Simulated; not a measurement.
Records of electronic-structure calculations.

Lattice dynamics of GaSb (model cell, started as rocksalt type). The structure is cubic, space group Fm-3m (No. 225). The conventional cell has a = 5.645 Å, b = 5.645 Å, c = 5.645 Å, α = 90.00°, β = 90.00°, γ = 90.00°. Nearest to Ga lie 6 Sb at 2.82 Å. Sb has 6 Ga at 2.82 Å nearest. Farther neighbours are not listed. The calculation used DFT LDA, scalar-relativistic, plane waves, PAW, with cutoff 420 eV, 12×12×12 k-mesh, 4×4×4 q-mesh, Methfessel-Paxton occupations, smearing width 0.15 eV in one of its runs. The space group (within 0.01 Å) is Fm-3m and the volume per atom is 22.5 Å³. The electronic character is no gap on this mesh. The highest optical mode at the zone centre (no LO-TO term) is 121 cm⁻¹. The lowest optical zone-centre mode is 121 cm⁻¹. The lowest mode on the q mesh (acoustic modes at Γ apart) is 14.2 cm⁻¹. The highest frequency on the path or at a solved wavevector is 153 cm⁻¹. The imaginary modes on the 4×4×4 q mesh are none. It took 2 runs, 2.2 min in all on 4 threads of AMD EPYC 9R45 (Zen 5), shared host (the runs of this entry). No mode is imaginary at the 8 irreducible wavevectors solved, but between them the interpolated path dips to 10.9i cm⁻¹, so stability is not settled. The optical modes at Γ form one degenerate level at 121 cm⁻¹. The structure was built from a prototype and need not be the compound's stable phase. The program's warnings: vibrations at or below zero. With no gap, or one that is small against the smearing, the frequencies hang on the k mesh and the smearing, most of all near Kohn anomalies. Spin-orbit coupling is left out, which can matter for the heavy elements here. The starting cell was built on a prototype and not taken from a measurement, so the phase need not exist. These are harmonic frequencies at zero temperature: anharmonic shifts, linewidths and thermal expansion are left out.

```xyz
2
Lattice="0.0000 2.8226 2.8226 2.8226 0.0000 2.8226 2.8226 2.8226 0.0000" Properties=species:S:1:pos:R:3 pbc="T T T"
Ga    0.0000    0.0000    0.0000
Sb    2.8226    2.8226    2.8226
```

[Logs are printed without paths, hosts, clocks, repeated set-up lines and the standing remarks that a program may print on its own settings, such as how far it seeks lower states.]

[Hosts, paths, dates, database ids (printed as entryN), source tags and the programs' standing remarks are cut or masked in the printed files.]
